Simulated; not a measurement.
# Simulated STM of V monolayer on Mg(0001), started antiferromagnetic, part 2 of 3

What would an STM show on V monolayer on Mg(0001), started antiferromagnetic at several biases?

Plane-wave DFT, PBE, built-in PAW (the session's first sound run).

So far, work function, upper face (eV): step 2 (relaxation) 4.18.

## 3. Images and spectra

This step: plane-wave DFT, PBE, built-in PAW; Tersoff-Hamann images.

In the Tersoff-Hamann model the current follows the density of the states between the Fermi level and the bias, at the tip's place. That density is a faint tail, so the mesh is dense, empty bands are added and converged tightly, and narrow windows give the spectrum.

The input, input.yaml:

```yaml
crystal:
  lattice:
    - [6.42, 0.0, 0.0]
    - [1.605, 2.7799415461, 0.0]
    - [0.0, 0.0, 27.42608]
  atoms:
    - { symbol: Mg, position: [0.0, 0.0, 0.3099239848] }
    - { symbol: Mg, position: [0.5, 0.0, 0.3099239848] }
    - { symbol: Mg, position: [0.33333333, 0.66666667, 0.4049619924] }
    - { symbol: Mg, position: [0.83333333, 0.66666667, 0.4049619924] }
    - { symbol: Mg, position: [-0.0004422832, 0.0004422832, 0.5015958464] }
    - { symbol: Mg, position: [0.4995577682, 0.0004422318, 0.5015958381] }
    - { symbol: Mg, position: [0.3313377186, 0.6686622814, 0.5975279975] }
    - { symbol: Mg, position: [0.8313379166, 0.6686620834, 0.597528086] }
    - { symbol: V, position: [0.0064557311, -0.0064557311, 0.6808108298], spin: 3.0 }
    - { symbol: V, position: [0.5064547117, -0.0064547117, 0.6808107903], spin: -3.0 }
magnetization:
  spin_polarized: true
kpoints:
  mp_grid: { grid: [12, 24, 1] }
hamiltonian:
  xc: pbe
scf:
  occupations: { method: fermi_dirac, width: 0.05 }
  convergence: { dr2_threshold: 1.0e-09 }
  n_extra_bands: 22
efield:
  axis: 3
  dipole_correction: true
  ramp_position: 0.97
  ramp_width: 0.06
output:
  band_densities:
    - { e_range: [-0.05, 0] }
    - { e_range: [-0.4, 0] }
    - { e_range: [-1.2, 0] }
    - { e_range: [0, 0.05] }
    - { e_range: [0, 0.4] }
    - { e_range: [0, 1.2] }
    - { e_range: [-2.0, -1.8] }
    - { e_range: [-1.8, -1.6] }
    - { e_range: [-1.6, -1.4] }
    - { e_range: [-1.4, -1.2] }
    - { e_range: [-1.2, -1.0] }
    - { e_range: [-1.0, -0.8] }
    - { e_range: [-0.8, -0.6] }
    - { e_range: [-0.6, -0.4] }
    - { e_range: [-0.4, -0.2] }
    - { e_range: [-0.2, 0.0] }
    - { e_range: [0.0, 0.2] }
    - { e_range: [0.2, 0.4] }
    - { e_range: [0.4, 0.6] }
    - { e_range: [0.6, 0.8] }
    - { e_range: [0.8, 1.0] }
    - { e_range: [1.0, 1.2] }
    - { e_range: [1.2, 1.4] }
    - { e_range: [1.4, 1.6] }
    - { e_range: [1.6, 1.8] }
    - { e_range: [1.8, 2.0] }
  band_residual_tolerance: 0.0001
  dos: { projected: true, e_range: [-5, 4] }
  write_potential: true
  write_density: true
  volumetric_format: npy
```

Launch:

```sh
$ dft run input.yaml --threads 4 --pin off --max-ram 6144MiB --backend cpu --events-out ev --progress --plain --runs-dir out
```

Numbers of over 12 decimals in the logs are rounded to 6 here.

The log of the run:

```text
[...]
Crystal: 10 atoms, lattice volume = 489.479 Å³
Basis set: ecut = 420 eV, 9599 PW (Γ)
Bands: 75, of which v1, the nominal top of the filled ones, is band 53 counted from 1 (52 counted from 0)
Symmetry: 2 space group operations
k-points: 85 of 288 (time reversal used)
[...]
Starting moments: Σ|m| = 6 μB on 2 of 10 sites
[...]
SCF iter   1: F=—  HF=-21210.820238 eV  |F-HF|=—  |Δ(HF+E_count)|=         —  Δρ=1.07e-2 (↑1.07e-2 ↓1.07e-2)  dr2=5.00e1  dr2_m=5.15e-2  M=-0.000 μB ∫|m|=6.192 μB  β_m=0.30  ethr=3.10e-3  p=-0.000 e·Å  D=-4.19e-7 V/Å  ΔV_dip=0.00 eV  dr2_dipole=2.82e1  V_vac-E_F(+/−)=5.28/5.28 eV  ⟨swp⟩=10.0  Hψ=67804  notcnv=0  defer=790
[...]
SCF iter  13: F=-21210.491663 eV  HF=-21210.491663 eV  |F-HF|=2.87e-10  |Δ(HF+E_count)|=  3.71e-10  Δρ=1.17e-7 (↑8.17e-8 ↓1.17e-7)  dr2=2.70e-10  dr2_m=2.47e-11  M=-0.000 μB ∫|m|=6.781 μB  ethr=1.00e-12  p=-0.046 e·Å  D=-1.69e-2 V/Å  ΔV_dip=0.46 eV  dr2_dipole=6.21e-11  V_vac-E_F(+/−)=4.21/3.75 eV  ⟨swp⟩=20.3  Hψ=73233  notcnv=0
SCF 1 converged in 13 iterations: F = -21210.491663 eV  dr2 = 2.70e-10
[...]
solved again in the potential of the output density, not every published eigenvalue holds within its bar: in spin ↑, 384 eigenvalues moved, the lowest at band 9; the one that moved furthest (k=83, band 37), published at -35.386 eV, moved by 0.00016 eV, against a bar of 0.00013 eV; in spin ↓, 383 eigenvalues moved, the lowest at band 8; the one that moved furthest (k=80, band 8), published at -63.996 eV, moved by 0.00 [...]
[...]
SCF converged after 13 iterations
Magnetization: -0.0000 μB (53.0000 up, 53.0000 down)
Absolute magnetization: 6.7818 μB (∫|ρ↑−ρ↓|, with the PAW one-centre terms)
[...]
Per-site moments (μB) at R_I (Å): [(-0.0043356, 1.319268), (0.00433565, 1.319268), (0.00244964, 1.319268), (-0.0024496, 1.319268), (0.000109779, 1.324125), (-0.000109899, 1.324125), (-0.00779782, 1.201215), (0.00779792, 1.201215), (2.707622, 1.201215), (-2.707625, 1.201215)]
Free energy (F): -21210.491663 eV
[...]
Internal energy: -21210.430682 eV  (E = F + TS)
E sigma→0 (E₀):  -21210.461172 eV
Entropy (-TS):   -0.060980 eV (-6.098 meV/atom)
Fermi energy:    0.867365 eV
Dipole field:    D = -0.016870 V/Å  (p = -0.045634 e·Å, saw-weighted, corrected)
Work function:   Φ+ = 4.2137 eV   Φ− = 3.7510 eV
[...]
--- Band table (eV; the first three rows and the last of 170) ---
  k-point 0 ↑: bands = [... 49 lower, -0.2842, 0.0336, 0.1628, 0.6521, 1.0159, 1.0623, 1.1266, 1.1953, ... 18 higher]
  k-point 1 ↑: bands = [... 49 lower, -0.2196, -0.0464, 0.2592, 0.6979, 0.9355, 1.0155, 1.0878, 1.4086, ... 18 higher]
  k-point 2 ↑: bands = [... 49 lower, -0.1093, 0.0735, 0.3802, 0.7054, 0.8390, 1.0837, 1.1019, 1.5404, ... 18 higher]
  k-point 84 ↓: bands = [... 49 lower, 0.4641, 0.6204, 0.6887, 1.4089, 1.4187, 1.6448, 2.1976, 2.4049, ... 18 higher]
--- Band densities, each state counted as filled ---
  window                                       electrons  max residual (eV)  cut levels
  e_range: [-0.05, 0]                0.201389 + 0.201389             9.5e-7           0
  e_range: [-0.4, 0]                 1.579861 + 1.579861             1.1e-6           0
  e_range: [-1.2, 0]                 5.614583 + 5.614583             1.2e-6           0
  e_range: [0, 0.05]                 0.190972 + 0.190972             1.0e-6           0
  e_range: [0, 0.4]                  1.506944 + 1.506944             4.4e-6           0
  e_range: [0, 1.2]                  3.989583 + 3.989583             1.4e-5           0
  e_range: [-2, -1.8]                0.520833 + 0.520833             6.6e-7           0
  e_range: [-1.8, -1.6]              0.465278 + 0.465278             5.6e-7           0
  e_range: [-1.6, -1.4]              0.513889 + 0.513889             6.3e-7           0
  e_range: [-1.4, -1.2]              0.704861 + 0.704861             6.8e-7           0
  e_range: [-1.2, -1]                0.750000 + 0.750000             1.1e-6           0
  e_range: [-1, -0.8]                0.927083 + 0.927083             1.1e-6           0
  e_range: [-0.8, -0.6]              1.065972 + 1.065972             1.1e-6           0
  e_range: [-0.6, -0.4]              1.291667 + 1.291667             1.2e-6           0
  e_range: [-0.4, -0.2]              0.777778 + 0.777778             1.1e-6           0
  e_range: [-0.2, 0]                 0.802083 + 0.802083             9.5e-7           0
  e_range: [0, 0.2]                  0.652778 + 0.652778             4.1e-6           0
  e_range: [0.2, 0.4]                0.854167 + 0.854167             4.4e-6           0
  e_range: [0.4, 0.6]                0.791667 + 0.791667             1.4e-5           0
  e_range: [0.6, 0.8]                0.583333 + 0.583333             1.1e-5           0
  e_range: [0.8, 1]                  0.472222 + 0.472222             1.3e-5           0
  e_range: [1, 1.2]                  0.635417 + 0.635417             1.1e-5           0
  e_range: [1.2, 1.4]                0.746528 + 0.746528             1.4e-5           0
  e_range: [1.4, 1.6]                0.847222 + 0.847222             1.7e-5           0
  e_range: [1.6, 1.8]                0.826389 + 0.826389             2.7e-5           0
  e_range: [1.8, 2]                  1.041667 + 1.041667             3.2e-5           0
```

Wall time 4.9 min (4 threads of Arm Neoverse V2, shared host); peak memory 5.7 GiB.

Reading the cycles: dr2 is the Hartree energy of the density residual (eV), the measure of convergence; HF is the Harris–Foulkes estimate of the energy, which meets the free energy F at convergence.

This step gave:

| Quantity | Value |
| --- | --- |
| energy at zero smearing | -21210.4612 eV |
| work function, upper face | 4.214 eV |
| work function, lower face | 3.751 eV |
| dipole along the normal | -0.04563 e·Å |
| decay constant at -0.05 V | 1.084 Å⁻¹ |
| decay constant at -0.4 V | 1.049 Å⁻¹ |
| decay constant at -1.2 V | 1.102 Å⁻¹ |
| decay constant at +0.05 V | 1.164 Å⁻¹ |
| decay constant at +0.4 V | 1.030 Å⁻¹ |
| decay constant at +1.2 V | 0.9831 Å⁻¹ |
| step between the vacuum levels | 0.4627 eV |

Tip height over the top atom over a1 and a2. Constant current at the density 1.957e-06 e/Å^3, sample bias +0.05 V.

Ten even steps from '_' (3.974 Å) to '@' (4.019 Å):
```
..--==++****++==--......::==++******==--::....
::--==++******++==::::::::==++******++==--::::
----==++********++==--::--==++********++==----
----==++**####****++==----==++**######**++==--
====++++**########**++++==++++**########****++
**++++****##########****++++++**############**
##********####%%%%%%####**********##%%%%%%%%##
%%##********##%%%%@@%%%%##********####%%@@%%%%
%%%%##******####%%@@@@@@%%##******####%%@@@@@@
@@%%##********##%%@@@@@@@@%%##******##%%@@@@@@
@@@@%%##********##@@@@@@@@%%##********##%%@@@@
@@@@%%##**++++**##%%@@@@@@@@##**++++**##%%@@@@
@@@@%%##**++==++**##@@@@@@@@##**++==++**##%%@@
@@@@@@##**======++**%%@@@@@@%%**++====++**##@@
%%@@@@##**==----==++##%%@@@@%%**++------++**%%
%%%%%%##**==--::--==**##%%%%%%**==--::::--++##
##%%%%##**==::....--==**##%%##**==--....::==**
**######**==::......--++######**==--......--++
==**####**==::..__..::==**####**++--..__..::--
--++**##**==::..____..--++**##**++--..____..::
--==******++--..______::==******++--..______::
::==++****++--..______..--++****++==::______..
..--++****++==::..____..--==******==--..____..
..--==******++--....__..::==++****++--::..__..
```
Columns: a1 from 0 to 0.978; rows upwards: a2 from 0 to 0.958.

Tip height over the top atom over a1 and a2. Constant current at the density 9.481e-04 e/Å^3, sample bias +0.4 V, tip polarisation 0.4 along the up spin.

Ten even steps from '0' (2.33 Å) to '9' (2.68 Å):
```
99998654322223333456789
99998754322223333345689
99998764322223333345678
89998764321223333334568
78998765321122333334467
78898765321112333333456
67888765321112233333345
56788765321011233333334
45677765320001233333334
34567665320001233333333
34556654320000233443333
33455554320000123444333
33344554321000123444443
33344444321000123455544
44334443321000123455554
54433333321000123556665
65443333321101123566776
76544333222111123567777
77654333222111223567788
88765433222222223567888
98875433222222233467889
99876543222222233457889
99987543222222333456889
99987653322223333456789
```
Columns: a1 from 0 to 0.978; rows upwards: a2 from 0 to 0.958.

Tip height over the top atom over a1 and a2. Constant current at the density 9.886e-05 e/Å^3, sample bias -0.05 V.

Ten even steps from '0' (2.454 Å) to '9' (2.529 Å):
```
77899887666678999876666
67899987655678999876656
67899987655678999876555
57899987544568999876445
46899987543467999875434
35799986533357899875333
34689986432246899875322
23579986421135789875311
12478986421124689875311
01367887421013578875310
01357887520002478875310
00246787531001467876310
00146777531001357776410
00135777642001356776421
11135677642111356776531
21235677653212346776532
32235677654322356777643
33345677765433456777654
44456677765544556777665
55566777766555566777665
66667777766666677777766
67777777766667777777766
77788877766777888777666
77888877666778888877666
```
Columns: a1 from 0 to 0.978; rows upwards: a2 from 0 to 0.958.

Tip height over the top atom over a1 and a2. Constant current at the density 7.831e-05 e/Å^3, sample bias -0.4 V, tip polarisation 0.4 along the up spin.

Ten even steps from '0' (3.91 Å) to '9' (4.08 Å):
```
99876543100000124567899
99876543110000124567899
99876543110000124567899
99876543110000124567899
99876543110000124568899
99876543110000124568899
99886543110000124568899
99886543110000124568999
99986543110000124568999
99987543110000124568999
99987543110000123568999
99987543110000123567899
99987543110000123567899
99987543110000123567899
99987543110000123567899
99987543110000123567899
99987543110000123567899
99987543100000123567899
99987543100000123567899
99887543100000123567899
99887543100000123567899
99887543100000123567899
99887543100000123567899
99886543100000124567899
```
Columns: a1 from 0 to 0.978; rows upwards: a2 from 0 to 0.958.

Density over a1 and a2. Constant height 4 Å over the top atom, sample bias +1.2 V, tip polarisation 0.4 along the up spin.

Ten even steps from '_' (1.58 × 1e-4 e/Å³) to '@' (2.14 × 1e-4 e/Å³):
```
@@@@@@%%##**==--::..________..::--==++##%%@@@@
@@@@@@%%##**==--::..________..::--==++**##%%@@
@@@@@@%%##**++--::..________....::==++**##%%@@
@@@@@@%%##**++--::..________....::--++**##%%%%
%%@@@@%%##**++--::..________....::--==++**##%%
%%%%%%%%##**++--::..________..::::--==++**##%%
%%%%%%%%##**++==::..________..::::--==++**####
##%%%%%%##**++==::..________..::----==++****##
##########**++--::..________..::--====++****##
########****++--::..________..::--====++******
**####****++==--::..________..::--==++++******
**********++==--::..______....::--==++++******
********++++==--::..______....::--==++********
##******++++==--::..______....::==++******####
####****++====--::..______....--==++****######
####****++==----::..______....--==++**########
%%####**++==--::....________..--==++**##%%%%%%
%%####**++==--::....________..::==++**##%%%%%%
%%%%##**++==--::....________..::==++**##%%@@%%
@@%%%%##**++--::..__________..::==++**%%%%@@@@
@@@@%%##**++--::..__________..::--++**%%%%@@@@
@@@@%%##**++==::..__________..::--++**##%%@@@@
@@@@@@%%##++==--..__________..::--++**##%%@@@@
@@@@@@%%##++==--....________..::--==**##%%@@@@
```
Columns: a1 from 0 to 0.978; rows upwards: a2 from 0 to 0.958.

Table of local density of states 4 A over the top atom by energy, zero at the Fermi level; values in e/(Å³ eV):

```tsv
energy (eV)	mean over the cell	over the first top atom	over the second top atom	over V (atom 9)
-1.90	1.2e-5	1.2e-5	1.2e-5	1.2e-5
-1.70	1.3e-5	1.3e-5	1.3e-5	1.3e-5
-1.50	1.2e-5	1.2e-5	1.2e-5	1.2e-5
-1.30	1.8e-5	1.7e-5	1.7e-5	1.7e-5
-1.10	2.6e-5	2.4e-5	2.4e-5	2.4e-5
-0.90	3.4e-5	3.0e-5	3.0e-5	3.0e-5
-0.70	4.1e-5	3.9e-5	3.9e-5	3.9e-5
-0.50	1.3e-4	1.2e-4	1.2e-4	1.2e-4
-0.30	1.8e-4	1.8e-4	1.8e-4	1.8e-4
-0.10	2.1e-4	2.1e-4	2.1e-4	2.1e-4
-0.03	8.3e-5	8.1e-5	8.1e-5	8.1e-5
0.03	3.9e-5	3.7e-5	3.7e-5	3.7e-5
0.10	4.8e-5	4.7e-5	4.7e-5	4.7e-5
0.30	1.9e-4	1.9e-4	1.9e-4	1.9e-4
0.50	1.8e-4	1.9e-4	1.9e-4	1.9e-4
0.70	1.6e-4	1.6e-4	1.6e-4	1.6e-4
0.90	1.5e-4	1.5e-4	1.5e-4	1.5e-4
1.10	1.9e-4	1.9e-4	1.9e-4	1.9e-4
1.30	3.4e-4	3.4e-4	3.4e-4	3.4e-4
1.50	2.4e-4	2.4e-4	2.4e-4	2.4e-4
1.70	2.0e-4	1.9e-4	1.9e-4	1.9e-4
1.90	2.4e-4	2.4e-4	2.4e-4	2.4e-4
```

The spin polarisation of the vacuum states at 4 A by energy, zero at the Fermi level:

```tsv
energy (eV)	mean over the cell	over the first top atom	over the second top atom	over V (atom 9)
-1.90	-3.6e-5	0.213	-0.212	0.213
-1.70	-3.7e-5	0.179	-0.177	0.179
-1.50	-4.2e-5	-0.0150	0.0174	-0.0150
-1.30	-4.0e-5	-0.0696	0.0711	-0.0696
-1.10	-3.5e-5	0.0342	-0.0363	0.0342
-0.90	-3.9e-5	-0.349	0.344	-0.349
-0.70	-3.8e-5	0.108	-0.108	0.108
-0.50	-3.6e-5	0.371	-0.371	0.371
-0.30	-3.8e-5	0.409	-0.408	0.409
-0.10	-3.4e-5	0.427	-0.428	0.427
-0.03	-3.7e-5	0.543	-0.540	0.543
0.03	-4.5e-5	0.314	-0.304	0.314
0.10	-4.6e-5	0.460	-0.452	0.460
0.30	-4.5e-5	0.408	-0.404	0.408
0.50	-4.0e-5	0.411	-0.410	0.411
0.70	-3.9e-5	0.390	-0.390	0.390
0.90	-4.2e-5	0.333	-0.332	0.333
1.10	-4.2e-5	0.313	-0.313	0.313
1.30	-5.2e-5	0.128	-0.128	0.128
1.50	-5.9e-5	0.0194	-0.0169	0.0194
1.70	-4.4e-5	-0.199	0.195	-0.199
1.90	-4.8e-5	-0.313	0.308	-0.313
```

States from -1.2 to 0 eV. The planar mean of the window's density by height over the top atom:

```tsv
height over the top atom (Å)	planar mean of the window's density (e/Å³)
1.50	0.0232
1.75	0.0145
2.00	0.00885
2.25	0.00532
2.50	0.00315
2.75	0.00186
3.00	0.00109
3.25	6.4e-4
3.50	3.7e-4
3.75	2.1e-4
4.00	1.2e-4
4.25	7.1e-5
4.50	4.1e-5
4.75	2.3e-5
5.00	1.3e-5
5.25	7.5e-6
5.50	4.3e-6
5.75	2.4e-6
6.00	1.4e-6
6.25	7.8e-7
6.50	4.4e-7
6.75	2.5e-7
7.00	1.4e-7
```

Projected DOS per atom over height of the atomic layer and energy from the Fermi level. Layers: Mg2 Mg2 Mg2 Mg2 V2 from below.

Ten even steps from '_' (0.05 states/eV) to '@' (3.41 states/eV), each cell a mean:
```
________..
________..
________--
________**
________##
________**
________==
________::
________==
________++
________%%
________@@
________++
________--
________..
________..
__________
__________
__________
__________
__________
__________
```
Columns: height of the atomic layer (Å) from 8.5 to 18.7 (not evenly spaced); rows upwards: energy from the Fermi level (eV) from -4.97 to 3.92.

Spin density in the ca plane at fractional y = 0.000, with atoms of Mg and V within 0.2 Å of it.

Values in e/Å³, 9 rows by 16 columns, each cell a mean:
```
 0.0  0.0  0.0  0.0  0.0  0.0  0.0  0.0  0.2  1.0  0.1  0.0  0.0  0.0  0.0  0.0
 0.0  0.0  0.0  0.0  0.0  0.0  0.0  0.0  0.0  0.1  0.0  0.0  0.0  0.0  0.0  0.0
 0.0  0.0  0.0  0.0  0.0  0.0  0.0  0.0  0.0  0.0  0.0  0.0  0.0  0.0  0.0  0.0
 0.0  0.0  0.0  0.0  0.0  0.0  0.0  0.0 -0.2 -0.7 -0.1  0.0  0.0  0.0  0.0  0.0
 0.0  0.0  0.0  0.0  0.0  0.0  0.0  0.0 -0.4 -1.8 -0.2  0.0  0.0  0.0  0.0  0.0
 0.0  0.0  0.0  0.0  0.0  0.0  0.0  0.0 -0.1 -0.3  0.0  0.0  0.0  0.0  0.0  0.0
 0.0  0.0  0.0  0.0  0.0  0.0  0.0  0.0  0.0  0.0  0.0  0.0  0.0  0.0  0.0  0.0
 0.0  0.0  0.0  0.0  0.0  0.0  0.0  0.0  0.1  0.2  0.0  0.0  0.0  0.0  0.0  0.0
 0.0  0.0  0.0  0.0  0.0  0.0  0.0  0.0  0.4  1.6  0.1  0.0  0.0  0.0  0.0  0.0
```
Columns run along c (16.0 Å, from fractional 0.35 to 0.93 of the cell), rows up along a (6.4 Å). Atoms in or near the plane, at fractional coordinates: Mg at (0.50, 0.00), Mg at (0.50, 0.50), V at (0.68, 0.01), V at (0.68, 0.51).

(Part 2 of 3 ends here.)

[Logs are printed without paths, hosts, clocks, repeated set-up lines and the standing remarks that a program may print on its own settings, such as how far it seeks lower states.]

[Hosts, paths, dates, database ids (printed as entryN), source tags and the programs' standing remarks are cut or masked in the printed files.]
